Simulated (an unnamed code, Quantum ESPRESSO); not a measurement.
# Calculated records

Complex bands of TiO2, fluorite type, lattice constant set to 4.757 Å. The structure is cubic, space group Fm-3m (No. 225). Conventional cell: a = 4.757 Å, b = 4.757 Å, c = 4.757 Å, α = 90.00°, β = 90.00°, γ = 90.00°. Ti has 8 O at 2.06 Å nearest. Nearest to O lie 4 Ti at 2.06 Å. Farther neighbours and most contacts between anions are not listed. The calculation used plane-wave DFT, LDA, GBRV ultrasoft pseudopotentials (and 2 further levels or steps) in Quantum ESPRESSO 7.5 and the unnamed code, with cutoff 40 Ry, fixed occupations, nbnd 28, SCF threshold 1.00e-9 Ry, gbrv-lda-1.5 potentials, 8×8×6 k-mesh, mpi ranks 2, pools 2, omp threads 1 in one of its runs. The gap on the SCF mesh is 1.04 eV. The smallest κ at mid-gap among the four k points, at the zone centre is 0.155 Å⁻¹ and the peak of the smallest κ in the stop band at the zone centre is 0.157 Å⁻¹. The peak of the smallest κ in the stop band at (1/2, 0) is 0.404 Å⁻¹ and the peak of the smallest κ in the stop band at (1/2, 1/2) is 0.477 Å⁻¹. The peak of the smallest κ in the stop band at (1/4, 0) is 0.234 Å⁻¹. The energy of the peak at the zone centre, over the highest filled level is 0.48 eV and the peak at the zone centre by the unnamed code is 0.157 Å⁻¹. With a gap of 1.04 eV on the mesh, the smallest κ at mid-gap among the four k points, at the zone centre is 0.155 Å⁻¹ (LDA, GBRV ultrasoft). For a barrier with the Fermi level at mid-gap the slowest state found, at the zone centre, loses a factor of ten in probability every 7.4 Å or so. The structure was built from a prototype and need not be the compound's stable phase. The gap holds only 4 points of the energy grid, so peaks are resolved roughly. A semilocal gap is too small, often by a third to a half and by more in narrow-gap crystals, so real barriers decay faster.

Complex bands of CsBr, caesium chloride type, lattice constant set to 4.314 Å. The structure is cubic, space group Pm-3m (No. 221). Conventional cell: a = 4.314 Å, b = 4.314 Å, c = 4.314 Å, α = 90.00°, β = 90.00°, γ = 90.00°. Nearest to Cs lie 8 Br at 3.74 Å. Nearest to Br lie 8 Cs at 3.74 Å. Farther neighbours and most contacts between anions are not listed. The calculation used plane-wave DFT, LDA, GBRV ultrasoft pseudopotentials (and 2 further levels or steps) in Quantum ESPRESSO 7.5 and the unnamed code, with cutoff 40 Ry, fixed occupations, nbnd 12, SCF threshold 1.00e-9 Ry, gbrv-lda-1.5 potentials, 6×6×6 k-mesh, mpi ranks 2, pools 2, omp threads 1 in one of its runs. The gap on the SCF mesh is 4.06 eV and the smallest κ at mid-gap among the four k points, at the zone centre is 0.292 Å⁻¹. The peak of the smallest κ in the stop band at the zone centre is 0.293 Å⁻¹, the peak of the smallest κ in the stop band at (1/2, 0) is 0.508 Å⁻¹ and the peak of the smallest κ in the stop band at (1/2, 1/2) is 0.343 Å⁻¹. The peak of the smallest κ in the stop band at (1/4, 0) is 0.424 Å⁻¹, the energy of the peak at the zone centre, over the highest filled level is 1.92 eV and the peak at the zone centre by the unnamed code is 0.293 Å⁻¹. With a gap of 4.06 eV on the mesh, the smallest κ at mid-gap among the four k points, at the zone centre is 0.292 Å⁻¹ (LDA, GBRV ultrasoft). For a barrier with the Fermi level at mid-gap the slowest state found, at the zone centre, loses a factor of ten in probability every 3.9 Å or so. The structure was built from a prototype and need not be the compound's stable phase. A semilocal gap is too small, often by a third to a half and by more in narrow-gap crystals, so real barriers decay faster. Spin-orbit coupling is left out; depending on the atoms that carry the levels of interest, it can split and shift them by tens to hundreds of meV.

Measured cost of this study's runs, whether or not they are used above (LDA), on shared hosts:

| program | run | formula | atoms | k-mesh | cutoff | hardware | runs | wall time |
| --- | --- | --- | --- | --- | --- | --- | --- | --- |
| unnamed code | SCF and transmission | CsBr | 2 | 6×6×6 | 420 eV | 2 threads of Intel Xeon Platinum 8488C (Sapphire Rapids) | 1 | 22 s |
| unnamed code | SCF and transmission | TiO2 | 6 | 8×8×6 | 420 eV | 2 threads of Intel Xeon Platinum 8488C (Sapphire Rapids) | 1 | 14 s |

Each time is that of one step. Some steps read the files of earlier runs, which need not all be listed here.

[Hosts, paths, dates, database ids (printed as entryN), source tags and the programs' standing remarks are cut or masked in the printed files.]

[Maps of the electrostatic potential energy from the unnamed code leave out the sawtooth potential of an applied field or a dipole correction, so their vacuum need not be flat; planar profiles and work functions include it.]
